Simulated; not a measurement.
# GeH5CI3N2 (CH(NH2)2GeI3): band gap by G0W0 on PBE, part 2 of 3

Wanted: the gap of GeH5CI3N2 (CH(NH2)2GeI3) with a many-body correction, and the time that it takes.

PBE, then G0W0 on it, plane waves, PAW. Known limits of the many-body steps: finite bands, screening cutoff and k mesh; no spin-orbit coupling in G0W0.

So far. Step 2 (Relaxing the structure): The program's warnings for this run: band table not solved further.

The structure was built from a prototype and need not be the compound's stable phase.

## 3. Bands along the symmetry lines

Levels along a band path and on the mesh show where this functional puts the band edges.

This step: DFT, PBE, plane waves, PAW; PAW set soft_1.

The input, input.yaml:

```yaml
crystal:
  lattice:
    - [6.2426137081, -0.3443275199, 0.4347831511]
    - [-0.3443275199, 6.2402452605, -0.2809554538]
    - [0.4347831511, -0.2809554538, 6.167609325]
  atoms:
    - { symbol: C, position: [-0.0492809021, 0.9526303513, 0.0035782316] }
    - { symbol: H, position: [-0.1702687633, 0.8124871798, 0.0144984382] }
    - { symbol: "N", position: [0.9282474159, 0.0968389941, 0.8696992283] }
    - { symbol: "N", position: [0.1078122436, -0.0347414838, 0.1247833199] }
    - { symbol: H, position: [0.8054394521, 1.0719696822, -0.2256096269] }
    - { symbol: H, position: [0.1103539889, 0.8485623988, 0.2291842558] }
    - { symbol: H, position: [1.0348900245, 0.2315550375, 0.8495162952] }
    - { symbol: H, position: [0.2267996913, 0.0914858156, 1.121637322] }
    - { symbol: Ge, position: [0.545235766, 0.4425746641, 0.5334087402] }
    - { symbol: I, position: [0.4580414767, 0.4824488501, -0.0157041641] }
    - { symbol: I, position: [0.5123656971, -0.0020323141, 0.4973282727] }
    - { symbol: I, position: [-0.0106998495, 0.5205528182, 0.4949196644] }
kpoints:
  mp_grid: { grid: [4, 4, 4] }
  band_path:
    path:
      - [[0.0, 0.0, 0.0], [0.5, 0.0, 0.0], [0.5, 0.5, 0.0], [0.0, 0.0, 0.0], [0.5, 0.5, 0.5], [0.5, 0.0, 0.0]]
      - [[0.5, 0.5, 0.0], [0.5, 0.5, 0.5]]
    npoints: 10
hamiltonian:
  xc: pbe
  pseudopotentials: { kind: paw, paw: { folder: soft_1 } }
scf:
  occupations: { method: fermi_dirac, width: 0.02 }
  n_extra_bands: 8
output:
  eigenvalues: true
  forces: true
  stress: true
  write_density: true
  write_potential: true
  elf: true
  volumetric_format: npy
```

The run is started by

```console
> dft run input.yaml --threads 2 --pin off --max-ram 92160MiB --backend cuda --events-out ev --progress --plain --runs-dir out --devices 1 --max-vram 13GiB
```

Numbers of over 12 decimals in the logs are rounded to 6 here.

The log of the run:

```text
[...]
GPUs: using 1 of 1 available (devices: 1).
[...]
GPU FFT provider: cuFFT
GPU libraries: cuBLAS 13.8.2, cuFFT 12.4.0, cuSOLVER 12.3.4
Crystal: 12 atoms, lattice volume = 237.942 Å³
Basis set: ecut = 420 eV, 4659 PW (Γ), exchange–correlation on 90×90×90 points (8 copies of the dense FFT grid, shifted against one another)
Bands: 50, of which v1, the nominal top of the filled ones, is band 42 counted from 1 (41 counted from 0)
Symmetry: 1 space group operations
[...]
k-points: 36 of 64 (time reversal used)
[...]
GPU buffer pool allocated for 91125 grid points (all kernels)
[...]
SCF iter   1: F=—  HF=-27938.839107 eV  |F-HF|=—  |Δ(HF+E_count)|=         —  Δρ=6.61e-2  dr2=9.83e0  ethr=3.10e-3  ⟨swp⟩=9.4  Hψ=8088  notcnv=0
[...]
SCF iter  11: F=-27935.974535 eV  HF=-27935.974535 eV  |F-HF|=1.64e-8  |Δ(HF+E_count)|=   4.58e-8  Δρ=1.59e-6  dr2=9.57e-9  ethr=1.19e-10  ⟨swp⟩=13.2  Hψ=18165  notcnv=0
SCF 1 converged in 11 iterations: F = -27935.974535 eV  dr2 = 9.57e-9
[...]
NSCF: frozen V_eff on 62 k-points
SCF converged after 11 iterations
Free energy (F): -27935.974535 eV
[...]
Internal energy: -27935.974535 eV  (E = F + TS)
E sigma→0 (E₀):  -27935.974535 eV
Fermi energy:    4.273538 eV
[...]
--- Forces (eV/Å), atoms counted from 1 ---
  atom   1  C      0.00005433     0.00246669     0.00002593
  atom   2  H      0.00610239     0.00610868     0.00042119
  atom   3  N      0.00495248    -0.00648214     0.01072052
  atom   4  N     -0.00367746     0.00212076    -0.00833207
  atom   5  H      0.00585577    -0.00282267     0.00590731
  atom   6  H     -0.00557702     0.00168401    -0.00642446
  atom   7  H     -0.00343912    -0.00414037     0.00110833
  atom   8  H     -0.00893883    -0.00540037    -0.00364881
  atom   9  Ge    -0.02551358     0.03648581    -0.02344781
  atom  10  I      0.01940933    -0.01018201     0.00534989
  atom  11  I      0.01029288    -0.01035277     0.01335385
  atom  12  I      0.00049991    -0.00944677     0.00495851
  max |Σ_I F_I| component: 3.88e-5 eV/Å
--- Stress (GPa, compression-positive) ---
        0.997422      -0.005677      -0.052968
       -0.005686       0.979202       0.025903
       -0.052960       0.025911       0.963594
  P = ⅓ Tr σ = 0.9801 GPa (9.801 kbar)
--- Band table (eV; the first three rows and the last of 36) ---
  k-point 0: bands = [... 38 lower, 2.2234, 2.4261, 2.5651, 2.6699, 6.4918, 6.8285, 7.5660, 7.6973, ... 4 higher]
  k-point 1: bands = [... 38 lower, 2.1988, 2.3082, 2.4831, 2.5520, 6.5213, 6.7528, 7.3649, 7.9597, ... 4 higher]
  k-point 2: bands = [... 38 lower, 2.0223, 2.1360, 2.4990, 2.8468, 5.9750, 6.5471, 7.3064, 8.1397, ... 4 higher]
  k-point 35: bands = [... 38 lower, 2.6059, 2.8506, 2.8823, 3.4846, 5.0625, 5.3958, 5.6286, 6.5991, ... 4 higher]
```

Wall time 12 s (1 × NVIDIA H100 80GB HBM3 (shared by 6 runs) with 2 threads of AMD EPYC 7R13 (Zen 3), shared host); peak memory 1.1 GiB; 16 s of CPU time.

Reading the cycles: dr2 is the Hartree energy of the density residual (eV), the measure of convergence; HF is the Harris–Foulkes estimate of the energy, which meets the free energy F at convergence.

Numbers from this step:

```
pressure             : 0.9801 GPa
filled bands         : 42
gap                  : 1.577 eV
valence top at       : R
conduction bottom at : k = (0.500, 0.500, 0.450)
least direct gap     : 1.578 eV
```

Over mesh and path the gap is 1.577 eV, from k = (0.500, 0.500, 0.500) to k = (0.500, 0.500, 0.450), and equal within 1 meV to the least direct gap at k = (0.500, 0.500, 0.500).

Electronic bands along the path, in eV, zero at the top of the highest nominally filled band:

| point | band 39 | band 40 | band 41 | band 42 | band 43 | band 44 | band 45 | band 46 |
| --- | --- | --- | --- | --- | --- | --- | --- | --- |
| Γ | -1.26 | -1.06 | -0.92 | -0.81 | 3.01 | 3.34 | 4.08 | 4.21 |
| halfway | -1.34 | -1.13 | -1.03 | -0.92 | 3.07 | 3.29 | 3.97 | 4.43 |
| X | -1.43 | -1.23 | -0.98 | -0.74 | 2.48 | 3.14 | 4.07 | 4.58 |
| halfway | -1.43 | -1.20 | -0.99 | -0.61 | 2.31 | 3.21 | 3.39 | 4.28 |
| M | -1.50 | -1.38 | -0.71 | -0.31 | 1.90 | 2.35 | 3.28 | 4.28 |
| halfway | -1.36 | -1.21 | -1.04 | -0.95 | 3.09 | 3.17 | 3.69 | 4.10 |
| Γ | -1.26 | -1.06 | -0.92 | -0.81 | 3.01 | 3.34 | 4.08 | 4.21 |
| halfway | -1.36 | -1.11 | -0.91 | -0.75 | 2.80 | 3.15 | 3.45 | 3.68 |
| R | -0.88 | -0.63 | -0.60 | 0.00 | 1.58 | 1.91 | 2.14 | 3.11 |
| halfway | -1.24 | -1.00 | -0.92 | -0.49 | 2.11 | 3.14 | 3.25 | 3.55 |
| X | -1.43 | -1.23 | -0.98 | -0.74 | 2.48 | 3.14 | 4.07 | 4.58 |
| jump to M | -1.50 | -1.38 | -0.71 | -0.31 | 1.90 | 2.35 | 3.28 | 4.28 |
| halfway | -1.08 | -0.96 | -0.69 | -0.22 | 1.73 | 2.15 | 3.19 | 3.31 |
| R | -0.88 | -0.63 | -0.60 | 0.00 | 1.58 | 1.91 | 2.14 | 3.11 |

ELF in the ab plane at fractional z = 0.004, with atoms of C and H and I within 0.2 Å of it. It is the smooth field of the valence electrons, not physical close to the nuclei.

Ten even steps from '_' (0.02 × 1e-1) to '@' (9.97 × 1e-1), each cell a mean:
```
++%%####**--____________..--**--__
**##%%##++..____________==%%@@%%==
==++**++::______....____**@@@@@@##
....::..____::++**++::__--@@@@@@**
________..==##%%%%##**::__--##**::
______..++############**::________
____..==####**==--++####++..______
____::**##**--::::--**##**::______
____::**##**--::::--**##**::______
____..++####++----++####==..______
______--######**######++..______..
::____..--**########++..____::====
::________..--++++==..____--****++
::____..::..____..______..++####**
--..::==++--____________..==##%%##
==++++****--______________::++**==
```
Columns run along a (6.3 Å), rows up along b (6.3 Å). Atoms in or near the plane, at fractional coordinates: C at (0.95, 0.95), H at (0.83, 0.81), I at (0.46, 0.48).

Valence density in the ab plane at fractional z = 0.004, with atoms of C and H and I within 0.2 Å of it. It is the smooth field of the valence electrons, not physical close to the nuclei.

Ten steps, logarithmic in the rise over the least value, from '0' (0 e/Å³) to '9' (12 e/Å³), each cell a mean:
```
65432000000002455
54421000000013565
32210000000014654
11000000000013432
00000112221111110
00001233432100000
00001357763210000
00012479984210000
00012489974210000
00012367753100000
00001234332100000
10001122211000011
10000011000000122
21111000000001233
32221100000001344
54432100000002355
```
Columns run along a (6.3 Å), rows up along b (6.3 Å). Atoms in or near the plane, at fractional coordinates: C at (0.95, 0.95), H at (0.83, 0.81), I at (0.46, 0.48).

## 4. One-shot GW

G0W0 replaces the xc potential by a self-energy built once from the orbitals of the start. Levels are corrected in the window of bands that the input names, at points of the mesh.

This step: G0W0 on PBE, plane waves, PAW; PAW set soft_1.

Edit input.yaml of step 3 so:

```diff
@@ -20,7 +20,2 @@
   mp_grid: { grid: [4, 4, 4] }
-  band_path:
-    path:
-      - [[0.0, 0.0, 0.0], [0.5, 0.0, 0.0], [0.5, 0.5, 0.0], [0.0, 0.0, 0.0], [0.5, 0.5, 0.5], [0.5, 0.0, 0.0]]
-      - [[0.5, 0.5, 0.0], [0.5, 0.5, 0.5]]
-    npoints: 10
 hamiltonian:
@@ -29,11 +24,8 @@
 scf:
-  occupations: { method: fermi_dirac, width: 0.02 }
-  n_extra_bands: 8
-output:
-  eigenvalues: true
-  forces: true
-  stress: true
-  write_density: true
-  write_potential: true
-  elf: true
-  volumetric_format: npy
+  occupations: { method: fixed }
+gw:
+  n_empty_bands: 800
+  ecut_chi: 130.0
+  qp_bands: [v4, c4]
+  qp_kpoints: band_edges
+  screening: { model: contour_deformation }
```

The log of the run:

```text
GPUs: using 1 of 1 available (devices: 1).
[...]
GPU FFT provider: cuFFT
GPU libraries: cuBLAS 13.8.2, cuFFT 12.4.0, cuSOLVER 12.3.4
Crystal: 12 atoms, lattice volume = 237.942 Å³
Basis set: ecut = 420 eV, 4659 PW (Γ)
Bands: 54, of which v1, the nominal top of the filled ones, is band 42 counted from 1 (41 counted from 0)
Symmetry: 1 space group operations
[...]
k-points: 36 of 64 (time reversal used)
[...]
GPU buffer pool allocated for 91125 grid points (all kernels)
[...]
SCF iter   1: F=—  HF=-27938.839662 eV  |F-HF|=—  |Δ(HF+E_count)|=         —  Δρ=6.61e-2  dr2=9.83e0  ethr=3.10e-3  ⟨swp⟩=5.4  Hψ=6645  notcnv=0  defer=343
[...]
SCF iter  10: F=-27935.974601 eV  HF=-27935.974601 eV  |F-HF|=1.40e-7  |Δ(HF+E_count)|=   3.18e-7  Δρ=4.29e-6  dr2=6.22e-8  ethr=1.19e-10  ⟨swp⟩=15.0  Hψ=11778  notcnv=0
SCF 1 converged in 10 iterations: F = -27935.974601 eV  dr2 = 6.22e-8
[...]
the band table was solved once the SCF had ended and its energy, with any forces and stress, was formed, with the checks that follow a solve (9108 applications of the Hamiltonian). They found nothing against the state; the energy, forces and stress were not computed again (output.eigenvalues in the input reference)
[...]
G₀W₀ screening: q 1/36
[... further progress lines ...]
SCF converged after 10 iterations
Free energy (F): -27935.974601 eV
[...]
Internal energy: -27935.974601 eV  (E = F + TS)
E sigma→0 (E₀):  -27935.974601 eV
Fermi energy:    3.484565 eV
[...]
--- Band table (eV; the first three rows and the last of 36) ---
  k-point 0: bands = [... 38 lower, 2.2234, 2.4261, 2.5651, 2.6699, 6.4919, 6.8284, 7.5660, 7.6973, ... 8 higher]
  k-point 1: bands = [... 38 lower, 2.1988, 2.3082, 2.4831, 2.5520, 6.5213, 6.7528, 7.3648, 7.9597, ... 8 higher]
  k-point 2: bands = [... 38 lower, 2.0223, 2.1360, 2.4990, 2.8468, 5.9749, 6.5471, 7.3064, 8.1397, ... 8 higher]
  k-point 35: bands = [... 38 lower, 2.6059, 2.8506, 2.8823, 3.4846, 5.0625, 5.3958, 5.6286, 6.5992, ... 8 higher]
--- G₀W₀: contour deformation, 7 samples at zero and on the imaginary axis and 2 off it, 64 q-points, 800 empty bands' worth ---
  eigenvalues of the whole cell's RPA ε∞ on this k-mesh (on a slab, of 1 + 4πα/V) = 4.9577, 5.1155, 5.5070; static W/v taken at q = 0 is 0.192595
  gw.qp_kpoints: band_edges: 23 of 36 stored k-points solved, in 2 passes; an edge of the gap read off the rows below is read off those points alone
    valence top: of the k-points left out ik 23 came nearest to being solved in a further pass, in band 42 (counted from 1, as in the quasiparticle table): it holds the edge there only if its correction is more favourable than any solved in that band by at least 0.667 eV; those differ by 0.340 eV
    conduction bottom: of the k-points left out ik 15 came nearest to being solved in a further pass, in band 43 (counted from 1, as in the quasiparticle table): it holds the edge there only if its correction is more favourable than any solved in that band by at least 1.225 eV; those differ by 1.057 eV
    ik  band        ε_KS         Σx   Σc(E_QP)       V_xc       Z   E_QP_lin       E_QP  E_QP is
     0    39      2.2234   -16.9815     2.0199   -13.9578  0.7354     1.1791     1.2196  root
     0    40      2.4261   -17.2264     1.8896   -14.3226  0.7448     1.3759     1.4119  root
     0    41      2.5651   -17.2087     2.0171   -14.1220  0.7422     1.4532     1.4956  root
     0    42      2.6699   -17.2882     1.8803   -14.3881  0.7444     1.6138     1.6501  root
     0    43      6.4919    -8.4871    -4.1491   -13.8674  0.7657     7.7678     7.7230  root
     0    44      6.8284    -7.4766    -3.8481   -11.6344  0.7563     7.1410     7.1382  root
     0    45      7.5660    -5.6087    -3.7306    -9.6726  0.7877     7.9020     7.8993  root
     0    46      7.6973    -7.3550    -4.0558   -11.7684  0.7451     8.0597     8.0549  root
     2    39      2.0223   -16.8985     2.1946   -13.6480  0.7316     0.9173     0.9665  root
     2    40      2.1360   -16.6692     2.1242   -13.4820  0.7356     1.0246     1.0731  root
     2    41      2.4990   -17.1038     1.9619   -14.0991  0.7422     1.4160     1.4562  root
     2    42      2.8468   -16.6263     1.2703   -14.5140  0.7480     1.9836     2.0047  root
     2    43      5.9749    -8.4419    -3.6033   -12.3310  0.7580     6.2626     6.2606  root
     2    44      6.5471    -8.7391    -4.1900   -14.1569  0.7631     7.8204     7.7749  root
     2    45      7.3064    -7.8002    -4.0494   -12.2192  0.7421     7.6809     7.6759  root
     2    46      8.1397    -8.6386    -4.4397   -13.4488  0.7147     8.5184     8.5102  root
     5    39      1.9984   -16.7752     2.1818   -13.5380  0.7318     0.8935     0.9430  root
     5    40      2.2757   -16.9650     2.0026   -13.9293  0.7389     1.2004     1.2425  root
     5    41      2.5326   -17.1287     2.0187   -14.0533  0.7421     1.4342     1.4760  root
     5    42      2.9755   -16.4356     1.1352   -14.4825  0.7501     2.1389     2.1576  root
     5    43      5.8370    -8.5154    -3.5389   -12.3364  0.7607     6.1210     6.1192  root
     5    44      6.5515    -8.7966    -4.1988   -14.2028  0.7612     7.8034     7.7589  root
     5    45      6.8641    -8.9079    -3.9428   -13.2290  0.7400     7.2477     7.2424  root
     5    46      7.5770    -8.2437    -4.1430   -12.7405  0.7315     7.9355     7.9308  root
     7    39      2.0708   -17.2179     2.1902   -13.9799  0.7337     0.9769     1.0230  root
     7    40      2.3422   -17.3388     2.1264   -14.1637  0.7386     1.2506     1.2935  root
     7    41      2.6022   -17.1327     1.8068   -14.3319  0.7444     1.5738     1.6082  root
     7    42      2.6475   -16.5722     1.4063   -14.2831  0.7455     1.7394     1.7647  root
     7    43      5.7328    -8.4345    -3.5157   -12.2317  0.7612     6.0160     6.0143  root
     7    44      6.6340    -8.9847    -4.2878   -14.5590  0.7592     7.9736     7.9205  root
     7    45      7.1254    -7.5354    -3.9579   -11.8827  0.7509     7.5197     7.5148  root
     7    46      7.9567    -7.8260    -4.1884   -12.3550  0.7313     8.3013     8.2971  root
     8    39      2.0623   -16.9825     2.1852   -13.7451  0.7335     0.9623     1.0101  root
     8    40      2.2960   -16.8634     1.9958   -13.8370  0.7386     1.2232     1.2654  root
     8    41      2.6030   -17.3483     1.9827   -14.3234  0.7435     1.5217     1.5607  root
     8    42      2.8538   -16.3181     1.1547   -14.3393  0.7490     2.0100     2.0297  root
     8    43      5.6144    -8.5167    -3.4579   -12.2446  0.7630     5.8860     5.8845  root
     8    44      6.5605    -8.8278    -4.1565   -14.0814  0.7590     7.6945     7.6576  root
     8    45      6.8012    -8.8347    -3.9719   -13.3529  0.7469     7.3574     7.3475  root
     8    46      7.7651    -8.6415    -4.2709   -13.2742  0.7214     8.1316     8.1270  root
[...]
34    43      5.2132    -8.4211    -3.3137   -11.9625  0.7676     5.4419     5.4410  root
    34    44      5.6356    -8.0665    -3.4247   -11.7372  0.7655     5.8829     5.8817  root
    34    45      6.6728    -9.2233    -4.3092   -14.8605  0.7575     8.0593     8.0008  root
    34    46      6.7973    -8.7384    -3.8672   -12.9356  0.7438     7.1307     7.1272  root
    35    39      2.6059   -17.3030     1.8836   -14.3890  0.7467     1.5390     1.5754  root
    35    40      2.8506   -17.5109     1.9256   -14.5332  0.7467     1.7605     1.7984  root
    35    41      2.8823   -17.4807     1.8640   -14.5919  0.7469     1.8223     1.8575  root
    35    42      3.4846   -16.1167     0.5425   -14.8940  0.7605     2.7944     2.8044  root
    35    43      5.0625    -8.4351    -3.2005   -11.8098  0.7671     5.2372     5.2367  root
    35    44      5.3958    -7.8795    -3.3802   -11.5018  0.7684     5.6391     5.6379  root
    35    45      5.6286    -7.8571    -3.4225   -11.5238  0.7673     5.8740     5.8727  root
    35    46      6.5992    -9.0121    -4.2893   -14.6223  0.7596     7.9763     7.9200  root
```

Elapsed: 6.7 min, on 1 × NVIDIA H100 80GB HBM3 (shared by 6 runs) with 2 threads; peak memory 7.5 GiB; 10 min of CPU time.

Numbers from this step:

```yaml
bands_summed: 842
rpa_eps_infinity_on_this_mesh_eigenvalues: 4.958, 5.115, 5.507
plane_waves_in_the_screening_matrix: 809
q_points_in_the_mesh: 64
g0w0_gap_over_the_corrected_points: 2.432 eV
k_of_the_valence_top: -0.5, -0.5, -0.5
k_of_the_conduction_bottom: -0.5, -0.5, -0.5
starting_gap_on_the_mesh: 1.578 eV
z_at_the_valence_top: 0.7605
z_at_the_conduction_bottom: 0.7671
least_direct_g0w0_gap_over_the_corrected_points: 2.432 eV
```

Over 23 of 36 irreducible mesh points the G0W0 gap is 2.432 eV, direct, at k = (-0.500, -0.500, -0.500). The PBE gap of this run on the mesh is 1.578 eV. The two states that bound the G0W0 gap lie that far apart at the start, so the correction of the gap is 2.432 − 1.578 = +0.854 eV.

Labels follow the order of the start: v1 is the top filled band, c1 the lowest empty one; levels that stay degenerate share a row, the window can cut a multiplet, doubted levels are not marked in this list, bands outside the window were not corrected, and the list may be a part of the corrected levels. The levels before and after the correction (eV, zero at the valence-band top of each column):

|  | conduction bottom | valence top |
| --- | --- | --- |
| Kohn-Sham | 1.58 | 0.00 |
| G0W0 | 2.43 | 0.00 |

|  | level | occupation | energy (eV) |
| --- | --- | --- | --- |
| Kohn-Sham | (-0.5 -0.5 -0.5) v4 | 2 | -0.879 |
| Kohn-Sham | (-0.5 -0.5 -0.5) v3 | 2 | -0.634 |
| Kohn-Sham | (-0.5 -0.5 -0.5) v2 | 2 | -0.602 |
| Kohn-Sham | (-0.5 -0.5 -0.5) v1 | 2 | 0.000 |
| Kohn-Sham | (-0.5 -0.5 -0.5) c1 | 0 | 1.578 |
| Kohn-Sham | (-0.5 -0.5 -0.5) c2 | 0 | 1.911 |
| Kohn-Sham | (-0.5 -0.5 -0.5) c3 | 0 | 2.144 |
| Kohn-Sham | (-0.5 -0.5 -0.5) c4 | 0 | 3.115 |
| G0W0 | (-0.5 -0.5 -0.5) v4 | 2 | -1.229 |
| G0W0 | (-0.5 -0.5 -0.5) v3 | 2 | -1.006 |
| G0W0 | (-0.5 -0.5 -0.5) v2 | 2 | -0.947 |
| G0W0 | (-0.5 -0.5 -0.5) v1 | 2 | 0.000 |
| G0W0 | (-0.5 -0.5 -0.5) c1 | 0 | 2.432 |
| G0W0 | (-0.5 -0.5 -0.5) c2 | 0 | 2.834 |
| G0W0 | (-0.5 -0.5 -0.5) c3 | 0 | 3.068 |
| G0W0 | (-0.5 -0.5 -0.5) c4 | 0 | 5.116 |

The parts of the quasiparticle energy for the two states that bound the G0W0 gap, in eV on the run's own scale (QP = start + Σx + Σc − Vxc, with Σc at the quasiparticle energy):

| edge | k | band | start | Σx | Σc | Vxc | Z | QP |
| --- | --- | --- | --- | --- | --- | --- | --- | --- |
| valence top | (-0.500, -0.500, -0.500) | 42 | 3.485 | −16.117 | 0.542 | −14.894 | 0.760 | 2.804 |
| conduction bottom | (-0.500, -0.500, -0.500) | 43 | 5.062 | −8.435 | −3.200 | −11.810 | 0.767 | 5.237 |

(Continued in part 3 of 3.)

[Paths, hosts, dates, memory and timing lines, banners, echoed tables and standing remarks are left out of the program output.]

[Logs are printed without paths, hosts, clocks, repeated set-up lines and the standing remarks that a program may print on its own settings, such as how far it seeks lower states.]

[Runs of the session that timed out or met a known fault of the program may be left out.]

[Cells called generated may have been cut or substituted from an entry of the Crystallography Open Database or the Materials Project.]

[Hosts, paths, dates, database ids (printed as entryN), source tags and the programs' standing remarks are cut or masked in the printed files.]

[Where an RPA ε∞ is given, it is that of the G0W0 mesh and is not shown converged in it. Names of k-points follow the symmetry that the program found, which can be lower than the space group named. Band edges on a path are those of the sampled points; other points can move an edge, and change direct to indirect where valleys lie close.]

[Hybrid gaps are those of their k-mesh and are not shown converged in it.]
